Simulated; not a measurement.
# A ladder of settings on C(111) slab, H on the bottom face (117 atoms), part 2 of 4

Aim: see how far forces and energy of C(111) slab, H on the bottom face (117 atoms) move when the settings change, and what each change costs. A setting counts as converged where the r.m.s. difference of forces stays under 1 % of the r.m.s. force.

Kohn-Sham DFT, PBE+D3(BJ), PAW (set soft_2), plane waves.

The cell: 108 C and 9 H. Beside vacuum, support functions can miss their usual error bounds without a warning. The main run has no spin polarisation.

So far. Step 2 (Plane-wave single point): The r.m.s. force component of 1.3 eV/Å sets the scale for the differences below.

## (3) Isolated slab (cell lengthened by the program)

Periodic images along the normal couple through the vacuum; this run cuts them off.

Contents of input.yaml:

```yaml
crystal:
  lattice:
    - [7.56675, 0.0, 0.0]
    - [-3.78337, 6.553, 0.0]
    - [0.0, 0.0, 23.90189]
  atoms:
    [... the 117 atom lines of step 2 ...]
  periodic: [true, true, false]
kpoints:
  mp_grid: { grid: [2, 2, 1] }
hamiltonian:
  xc: pbe
  dispersion: d3bj
scf:
  occupations: { method: gaussian, width: 0.025 }
output:
  forces: true
  populations: true
  dos:
    method: { smearing: { sigma: 0.15 } }
    de: 0.1
    projected:
      site_lists:
        C: [C]
        H: [H]
        hydrogen: [108, 109, 110, 111, 112, 113, 114, 115, 116]
  eigenvalues: true
  write_density: true
  write_potential: true
  volumetric_format: npy
```

Command:

```bash
$ dft run input.yaml --threads 8 --pin off --max-ram 15872MiB --backend cpu --events-out ev --progress --plain --runs-dir out
```

What it wrote:

```text
Warning: crystal.periodic: the lattice vector that does not repeat stood 0.000° off the slab's normal, 23.902 Å along it as the deck builds it. The run solves the slab on a vector along the normal, 47.708 Å long, with every atom where it was (on the deck's vector they left 11.95 Å outside them, and the widest stretch free of ions among them is 1.50 Å). [...]
crystal.periodic: the lattice vector that does not repeat stood 0.000° off the slab's normal, 23.902 Å along it as the deck builds it. The run solves the slab on a vector along the normal, 47.708 Å long, with every atom where it was (on the deck's vector they left 11.95 Å outside them, [...]
[...]
Crystal: 117 atoms, lattice volume = 2365.602 Å³
Basis set: ecut = 420 eV, 46263 PW (Γ), exchange–correlation on 108×108×640 points (8 copies of the dense FFT grid, shifted against one another)
Bands: 338, of which v1, the nominal top of the filled ones, is band 221 counted from 1 (220 counted from 0)
Symmetry: 1 space group operations
[...]
k-points: 4
[...]
SCF iter   1: F=—  HF=-27227.923533 eV  |F-HF|=—  |Δ(HF+E_count)|=         —  Δρ=1.01e-2  dr2=7.77e0  ethr=1.77e-3  ⟨swp⟩=13.5  Hψ=11079  notcnv=0  defer=380
[...]
SCF iter  50: F=—  HF=-27227.091286 eV  |F-HF|=—  |Δ(HF+E_count)|=   4.30e-7  Δρ=1.50e-6  dr2=1.21e-7  ethr=3.62e-11  ⟨swp⟩=2.5  Hψ=1799  notcnv=0  defer=440
SCF iter  51: F=-27227.091287 eV  HF=-27227.091286 eV  |F-HF|=5.91e-7  |Δ(HF+E_count)|=   1.55e-7  Δρ=1.15e-6  dr2=5.67e-8  ethr=2.27e-11  ⟨swp⟩=58.5  Hψ=24188  notcnv=0
SCF 1 converged in 51 iterations: F = -27227.091287 eV  dr2 = 5.67e-8
[...]
SCF converged after 51 iterations
the last check of whether an eigenvalue changes by more than its tolerance under the output density was not made (no_room)
Free energy (F): -27227.091287 eV
[...]
Internal energy: -27227.065720 eV  (E = F + TS)
E sigma→0 (E₀):  -27227.078503 eV
Entropy (-TS):   -0.025567 eV (-0.219 meV/atom)
Fermi energy:    -3.680525 eV
[...]
Σ components = -27227.091287   (vs F -27227.091287, Δ=0.00e0)
--- Forces (eV/Å), atoms counted from 1 ---
  atom   1  C     -0.71614909    -1.57065193    -0.39655469
  atom   2  C      0.91396880     0.90975814     0.71333959
  atom   3  C     -0.55060624     0.02690319     0.14233595
  atom   4  C      0.24652230     0.59198476     0.23638510
[...]
atom 117  H     -0.21216808     0.11421660     0.70012138
  max |Σ_I F_I| component: 4.03e-4 eV/Å
--- Band table (eV) ---
[...]
° read free of the cell's end (the report's vacuum.weakly_bound_levels)
--- Löwdin populations: 117 sites ---
  site symbol       q [e]
     0      C      3.9620
     1      C      4.1284
     2      C      3.9862
[...]
116      H      0.8674
  spilling = 0.004688 (of n_electrons = 441.000000)
```

It took 72 s on 8 threads of AMD EPYC 9R45, shared host; peak memory 14 GiB.

The program notes that it set the height of the cell itself.

Forces differ from the reference by 15 meV/Å r.m.s., 1.1 % of their size; the energy by +1.6 meV/atom. It took 72 s and 51 cycles; the reference's time can't be set against it, since the two runs asked for unlike analyses.

Numbers from this run:

- free energy: -27227.0913 eV
- free energy per atom: -232.7102 eV/atom
- SCF cycles: 51
- r.m.s. force component: 1.273 eV/Å
- longest force: 5.142 eV/Å
- Fermi energy: -3.681 eV
- levels partly filled by over 2 per cent: 12
- potential 4.5 Å over the upper face: 5.562 eV
- potential 4.5 Å under the lower face: 1.799 eV
- spilling of the projection: 0.004688

Length of the force by element and coordination:

```
element  coordination  atoms  mean length of the force (eV/Å)  spread  least  most
      C           all    108                             1.96    1.18  0.381  5.14
      C             3      9                             3.88   0.166   3.67  4.18
      C             4     99                             1.78    1.08  0.381  5.14
      H           all      9                            0.613   0.313  0.112  1.13
```

Löwdin charges by element and coordination (they lack the spilled electrons, 0.018 e an atom on average):

```
element  coordination  atoms  mean charge (e)  spread    least    most
      C           all    108           0.0067  0.0438   -0.144  0.0706
      C             3      9           0.0122  0.0154  -0.0064  0.0415
      C             4     99           0.0062  0.0454   -0.144  0.0706
      H           all      9            0.150   0.009    0.133   0.163
```

By region:

```
  region  atoms  mean length of the force (eV/Å)
    slab    108                             1.96
hydrogen      9                            0.613
```

States in the cell by windows of 1 eV, zero at the Fermi level; the larger projections on atomic orbitals stand beside the total:

```
from (eV)  to (eV)  total   C p  C s
      -10       -9   31.8  26.1  4.8
       -9       -8   33.4  28.9  3.6
       -8       -7   34.2  30.1  2.8
       -7       -6   43.2  39.6  2.3
       -6       -5   37.4  34.9  1.8
       -5       -4   35.6  33.6  1.3
       -4       -3   19.7  19.0  0.6
       -3       -2    8.0   7.6  0.2
       -2       -1    3.9   3.9  0.0
       -1        0    8.6   7.3  1.1
        0        1   10.2   8.8  1.1
        1        2    3.3   0.4  0.2
        2        3    5.7   1.0  0.7
        3        4   14.9   5.2  3.3
        4        5   26.5  12.3  5.3
```

Between -23 and -10 eV lie 184 more states.

The levels nearest the highest filled one (over half full), pooled over k-points and spins:

```
level less the highest filled one (eV)  occupation
                               -0.0262        1.91
                               -0.0192        1.81
                               -0.0184        1.80
                               -0.0172        1.77
                               -0.0048        1.38
                                     0        1.18
                                0.0095        0.76
                                0.0143       0.561
                                0.0176       0.443
                                0.0231       0.282
                                0.0274       0.186
                                0.0727           0
```

Planar average of the electrostatic potential energy along the normal, with the Fermi level as zero, after a running mean with a triangular window 4 Å wide at its base:

```
height (Å)  potential energy (eV)
       0.0                   1.80
       1.3                   1.80
       2.7                   1.79
       4.0                   1.59
       5.4                  -0.96
       6.9                  -9.53
       8.2                 -12.58
       9.5                 -12.61
      10.9                 -12.61
      12.2                 -12.65
      13.6                 -12.51
      14.9                 -12.35
      16.3                 -11.98
      17.6                  -9.68
      19.1                   0.34
      20.4                   5.36
      21.8                   5.56
      23.1                   5.56
      24.5                   5.56
      25.8                   5.56
      27.1                   5.56
      28.5                   5.56
      30.0                   5.56
      31.3                   5.56
      32.7                   5.56
      34.0                   5.48
      35.3                   4.37
      36.7                   2.48
      38.0                   1.81
      39.4                   1.80
      40.7                   1.80
      42.2                   1.80
      43.5                   1.80
      44.9                   1.80
      46.2                   1.80
      47.6                   1.80
```

## (4) Support functions high

With localised support functions most steps grow linearly with size, though the diagonalisation grows faster unless the density matrix is cut; this run measures error and cost at this size.

This step: Kohn-Sham DFT, PBE+D3(BJ), PAW (set soft_2), localised support functions (high).

Contents of input.yaml:

```yaml
crystal:
  lattice:
    - [7.56675, 0.0, 0.0]
    - [-3.78337, 6.553, 0.0]
    - [0.0, 0.0, 23.90189]
  atoms:
    [... the 117 atom lines of step 2 ...]
kpoints:
  mp_grid: { grid: [2, 2, 1] }
hamiltonian:
  xc: pbe
  dispersion: d3bj
scf:
  occupations: { method: gaussian, width: 0.025 }
  eigensolver: { kind: { support_functions: { accuracy: high } } }
  mixing: { beta: 0.2 }
  max_iter: 150
output:
  forces: true
  eigenvalues: true
```

What it wrote:

```text
Warning: scf.eigensolver.kind.support_functions: disabling space-group detection — the functions' gradient is summed over unrotated k-points, so no spatial operation reduces the k-mesh or symmetrises the density; time reversal is kept, so that k and −k are solved as one point where they differ and the mesh holds both, and exact exchange and, on two spinor components, a DFT+U term hold to it where the run has them: [...]
settings of this run that can trade accuracy for cost: scf.eigensolver.kind.support_functions [...]
[...]
Crystal: 117 atoms, lattice volume = 1185.173 Å³
Basis set: ecut = 420 eV, 23131 PW (Γ), exchange–correlation on 120×120×360 points (8 copies of the dense FFT grid, shifted against one another)
Bands: 265, of which v1, the nominal top of the filled ones, is band 221 counted from 1 (220 counted from 0)
Symmetry: 1 space group operations
k-points: 4
[...]
SCF iter   1: F=—  HF=-27242.591944 eV  |F-HF|=—  |Δ(HF+E_count)|=         —  Δρ=9.20e-2  dr2=8.15e1  ethr=1.00e-1
[...]
SCF iter  41: F=—  HF=-27227.735912 eV  |F-HF|=—  |Δ(HF+E_count)|=   5.19e-5  Δρ=4.83e-7  dr2=2.90e-9  ethr=1.08e-12  κ⁻¹=3.2e-4(r=7)
SCF iter  42: F=-27227.735929 eV  HF=-27227.735929 eV  |F-HF|=2.54e-9  |Δ(HF+E_count)|=   1.75e-5  Δρ=3.12e-7  dr2=1.46e-9  ethr=1.00e-12
SCF 1 converged in 42 iterations: F = -27227.736989 eV  dr2 = 1.46e-9
[...]
SCF converged after 42 iterations
Stability not checked: this state was not tested for a lower state beside it, because the mixer in use, unlike msr1, does not test its closes by its own steps (another_mixer; see scf.mixing.algorithm and scf.lower_state_search)
Free energy (F): -27227.736989 eV
[...]
Internal energy: -27227.711304 eV  (E = F + TS)
E sigma→0 (E₀):  -27227.724147 eV
Entropy (-TS):   -0.025685 eV (-0.220 meV/atom)
Fermi energy:    5.599895 eV
[...]
Σ components = -27227.736989   (vs F -27227.736989, Δ=0.00e0)
--- Forces (eV/Å), atoms counted from 1 ---
  atom   1  C     -0.71624106    -1.57276131    -0.37776616
  atom   2  C      0.91473628     0.91204069     0.66237957
  atom   3  C     -0.55016834     0.02674556     0.14398182
  atom   4  C      0.24580784     0.59183758     0.22988135
[...]
atom 117  H     -0.21459277     0.11491616     0.74330097
  max |Σ_I F_I| component: 1.38e-3 eV/Å
--- Band table (eV) ---
[...]
```

Elapsed: 4.4 min, on 8 threads; peak memory 5.7 GiB; 34 min of CPU time.

The program notes that the band table was not solved further than the SCF left it and it switched symmetry off.

Keys that differ from the reference: support_functions.accuracy = "high", scf.max_iter = 150 and scf.mixing.beta = 0.2.

Forces differ from the reference by 1.9 meV/Å r.m.s., 0.15 % of their size, well within a tolerance of 1 %; the energy by -3.9 meV/atom. It took 4.4 min and 42 cycles; the reference's time can't be set against it, since the two runs asked for unlike analyses.

## (5) Support functions medium

With localised support functions most steps grow linearly with size, though the diagonalisation grows faster unless the density matrix is cut; this run measures error and cost at this size.

This step: Kohn-Sham DFT, PBE+D3(BJ), PAW (set soft_2), localised support functions (medium).

input.yaml, the sections that differ from step 4:

```yaml
scf:
  occupations: { method: gaussian, width: 0.025 }
  eigensolver: { kind: { support_functions: { accuracy: medium } } }
  mixing: { beta: 0.2 }
  max_iter: 150
# crystal, kpoints, hamiltonian, output: as in step 4
```

What it wrote:

```text
[...]
Crystal: 117 atoms, lattice volume = 1185.173 Å³
Basis set: ecut = 420 eV, 23131 PW (Γ), exchange–correlation on 108×108×320 points (8 copies of the dense FFT grid, shifted against one another)
Bands: 265, of which v1, the nominal top of the filled ones, is band 221 counted from 1 (220 counted from 0)
Symmetry: 1 space group operations
k-points: 4
[...]
SCF iter   1: F=—  HF=-27235.497415 eV  |F-HF|=—  |Δ(HF+E_count)|=         —  Δρ=8.98e-2  dr2=7.63e1  ethr=1.00e-1
[...]
SCF iter  30: F=—  HF=-27227.729155 eV  |F-HF|=—  |Δ(HF+E_count)|=   1.99e-6  Δρ=1.62e-5  dr2=4.85e-6  ethr=1.50e-9  κ⁻¹=8.1e-5(r=7)
SCF iter  31: F=-27227.729157 eV  HF=-27227.729156 eV  |F-HF|=5.48e-7  |Δ(HF+E_count)|=   1.42e-6  Δρ=9.95e-6  dr2=1.74e-6  ethr=1.10e-9
SCF 1 converged in 31 iterations: F = -27227.737161 eV  dr2 = 1.74e-6
[...]
SCF converged after 31 iterations
[...]
Free energy (F): -27227.737161 eV
[...]
Internal energy: -27227.711508 eV  (E = F + TS)
E sigma→0 (E₀):  -27227.724335 eV
Entropy (-TS):   -0.025653 eV (-0.219 meV/atom)
Fermi energy:    5.600032 eV
[...]
Σ components = -27227.737161   (vs F -27227.737161, Δ=0.00e0)
--- Forces (eV/Å), atoms counted from 1 ---
  atom   1  C     -0.71623646    -1.57267926    -0.37702284
  atom   2  C      0.91471018     0.91199430     0.66299689
  atom   3  C     -0.55020368     0.02685984     0.14534311
  atom   4  C      0.24574098     0.59197942     0.22861405
[...]
atom 117  H     -0.21462614     0.11492185     0.74406480
  max |Σ_I F_I| component: 4.93e-3 eV/Å
--- Band table (eV) ---
[...]
```

The job ended after 72 s (8 threads; peak memory 3 GiB; 9.1 min of CPU time).

Keys that differ from the reference: support_functions.accuracy = "medium", scf.max_iter = 150 and scf.mixing.beta = 0.2.

Forces differ from the reference by 2.0 meV/Å r.m.s., 0.16 % of their size, well within a tolerance of 1 %; the energy by -3.9 meV/atom. It took 72 s and 31 cycles; the reference's time can't be set against it, since the two runs asked for unlike analyses.

## (6) Own harder PAW set (820 eV)

Another set of potentials is tried, to see how much of the result hangs on them. Both sets freeze the same number of core electrons. Besides, the cutoff goes from 420 to 820 eV.

This step: Kohn-Sham DFT, PBE+D3(BJ), PAW (dft set), plane waves.

input.yaml, the sections that differ from step 5:

```yaml
hamiltonian:
  xc: pbe
  dispersion: d3bj
  pseudopotentials: { kind: paw, source: dft }
scf:
  occupations: { method: gaussian, width: 0.025 }
output:
  forces: true
  populations: intrinsic
  dos:
    method: { smearing: { sigma: 0.08 } }
    de: 0.1
    projected:
      site_lists:
        C: [C]
        H: [H]
        hydrogen: [108, 109, 110, 111, 112, 113, 114, 115, 116]
  eigenvalues: true
# crystal, kpoints: as in step 5
```

What it wrote:

```text
[...]
Crystal: 117 atoms, lattice volume = 1185.173 Å³
Basis set: ecut = 820 eV, 63285 PW (Γ), exchange–correlation on 144×144×450 points (8 copies of the dense FFT grid, shifted against one another)
Bands: 338, of which v1, the nominal top of the filled ones, is band 221 counted from 1 (220 counted from 0)
Symmetry: 1 space group operations
[...]
k-points: 4
[...]
SCF iter   1: F=—  HF=-27266.439066 eV  |F-HF|=—  |Δ(HF+E_count)|=         —  Δρ=1.05e-1  dr2=1.05e2  ethr=3.10e-3  ⟨swp⟩=9.0  Hψ=8677  notcnv=0  defer=287
[...]
SCF iter  30: F=—  HF=-27227.525244 eV  |F-HF|=—  |Δ(HF+E_count)|=   5.62e-8  Δρ=1.64e-6  dr2=1.21e-7  ethr=5.36e-11  ⟨swp⟩=2.2  Hψ=1597  notcnv=0  defer=439
SCF iter  31: F=-27227.525243 eV  HF=-27227.525244 eV  |F-HF|=4.30e-8  |Δ(HF+E_count)|=   1.20e-9  Δρ=1.23e-6  dr2=6.72e-8  ethr=2.27e-11  ⟨swp⟩=30.2  Hψ=15311  notcnv=0
SCF 1 converged in 31 iterations: F = -27227.525243 eV  dr2 = 6.72e-8
[...]
SCF converged after 31 iterations
Free energy (F): -27227.525243 eV
[...]
Internal energy: -27227.499540 eV  (E = F + TS)
E sigma→0 (E₀):  -27227.512392 eV
Entropy (-TS):   -0.025703 eV (-0.220 meV/atom)
Fermi energy:    5.624209 eV
[...]
Σ components = -27227.525243   (vs F -27227.525243, Δ=0.00e0)
--- Forces (eV/Å), atoms counted from 1 ---
  atom   1  C     -0.71651140    -1.57335688    -0.37778248
  atom   2  C      0.91500663     0.91210327     0.66907339
  atom   3  C     -0.55066316     0.02666709     0.14449963
  atom   4  C      0.24580663     0.59244870     0.23011640
[...]
atom 117  H     -0.21438662     0.11510439     0.73603202
  max |Σ_I F_I| component: 3.18e-4 eV/Å
--- Band table (eV) ---
[...]
--- intrinsic populations: 117 sites ---
  site symbol       q [e]
     0      C      3.9799
     1      C      4.1509
     2      C      3.9999
[...]
116      H      0.8720
  spilling = -0.000000 (of n_electrons = 441.000000)
```

It took 63 s on 8 threads; peak memory 13 GiB.

The program notes that it cut back its work space to fit the memory limit.

Keys that differ from the reference: hamiltonian.pseudopotentials.kind = "paw" and hamiltonian.pseudopotentials.source = "dft".

Forces differ from the reference by 1.3 meV/Å r.m.s., 0.10 % of their size. It took 63 s and 31 cycles; the reference's time can't be set against it, since the two runs asked for unlike analyses.

## (7) Functional revPBE+D3(BJ)

This functional strengthens the gradient correction of exchange, which tends to weaken binding against PBE. Besides, the parameters of the dispersion term change with the functional.

This step: Kohn-Sham DFT, revPBE+D3(BJ), PAW (set soft_2), plane waves.

Edit input.yaml of step 6 so:

```diff
@@ -10,5 +10,4 @@
 hamiltonian:
-  xc: pbe
+  xc: revpbe
   dispersion: d3bj
-  pseudopotentials: { kind: paw, source: dft }
 scf:
@@ -17,3 +16,3 @@
   forces: true
-  populations: intrinsic
+  populations: true
   dos:
```

What it wrote:

```text
[...]
Crystal: 117 atoms, lattice volume = 1185.173 Å³
Basis set: ecut = 420 eV, 23131 PW (Γ), exchange–correlation on 108×108×320 points (8 copies of the dense FFT grid, shifted against one another)
Bands: 338, of which v1, the nominal top of the filled ones, is band 221 counted from 1 (220 counted from 0)
Symmetry: 1 space group operations
[...]
k-points: 4
[...]
SCF iter   1: F=—  HF=-27348.647966 eV  |F-HF|=—  |Δ(HF+E_count)|=         —  Δρ=1.87e-2  dr2=2.80e1  ethr=1.77e-3  ⟨swp⟩=7.8  Hψ=7531  notcnv=0  defer=356
[...]
SCF iter  27: F=—  HF=-27346.893679 eV  |F-HF|=—  |Δ(HF+E_count)|=   9.41e-7  Δρ=2.66e-6  dr2=1.54e-7  ethr=8.63e-11  ⟨swp⟩=2.0  Hψ=1561  notcnv=0  defer=441
SCF iter  28: F=-27346.893680 eV  HF=-27346.893679 eV  |F-HF|=3.45e-7  |Δ(HF+E_count)|=   1.80e-7  Δρ=1.92e-6  dr2=7.72e-8  ethr=2.27e-11  ⟨swp⟩=27.2  Hψ=12304  notcnv=0
SCF 1 converged in 28 iterations: F = -27346.893680 eV  dr2 = 7.72e-8
[...]
SCF converged after 28 iterations
Free energy (F): -27346.893680 eV
[...]
Internal energy: -27346.869409 eV  (E = F + TS)
E sigma→0 (E₀):  -27346.881544 eV
Entropy (-TS):   -0.024271 eV (-0.207 meV/atom)
Fermi energy:    5.702996 eV
[...]
Σ components = -27346.893680   (vs F -27346.893680, Δ=0.00e0)
--- Forces (eV/Å), atoms counted from 1 ---
  atom   1  C     -0.72667133    -1.58651564    -0.33210149
  atom   2  C      0.92267449     0.92145690     0.58542607
  atom   3  C     -0.55596048     0.02752319     0.15834688
  atom   4  C      0.24250994     0.60449147     0.24164103
[...]
atom 117  H     -0.21848023     0.11701063     0.78252875
  max |Σ_I F_I| component: 6.37e-5 eV/Å
--- Band table (eV) ---
[...]
--- Löwdin populations: 117 sites ---
  site symbol       q [e]
     0      C      3.9623
     1      C      4.1257
     2      C      3.9859
[...]
116      H      0.8600
  spilling = 0.004764 (of n_electrons = 441.000000)
```

Run time: 23 s. Hardware: 8 threads; peak memory 7.3 GiB.

Forces differ from the reference by 25 meV/Å r.m.s., 2.0 % of their size.

(Part 2 of 4 ends here.)

[Logs are printed without paths, hosts, clocks, repeated set-up lines and the standing remarks that a program may print on its own settings, such as how far it seeks lower states.]

[Hosts, paths, dates, database ids (printed as entryN), source tags and the programs' standing remarks are cut or masked in the printed files.]
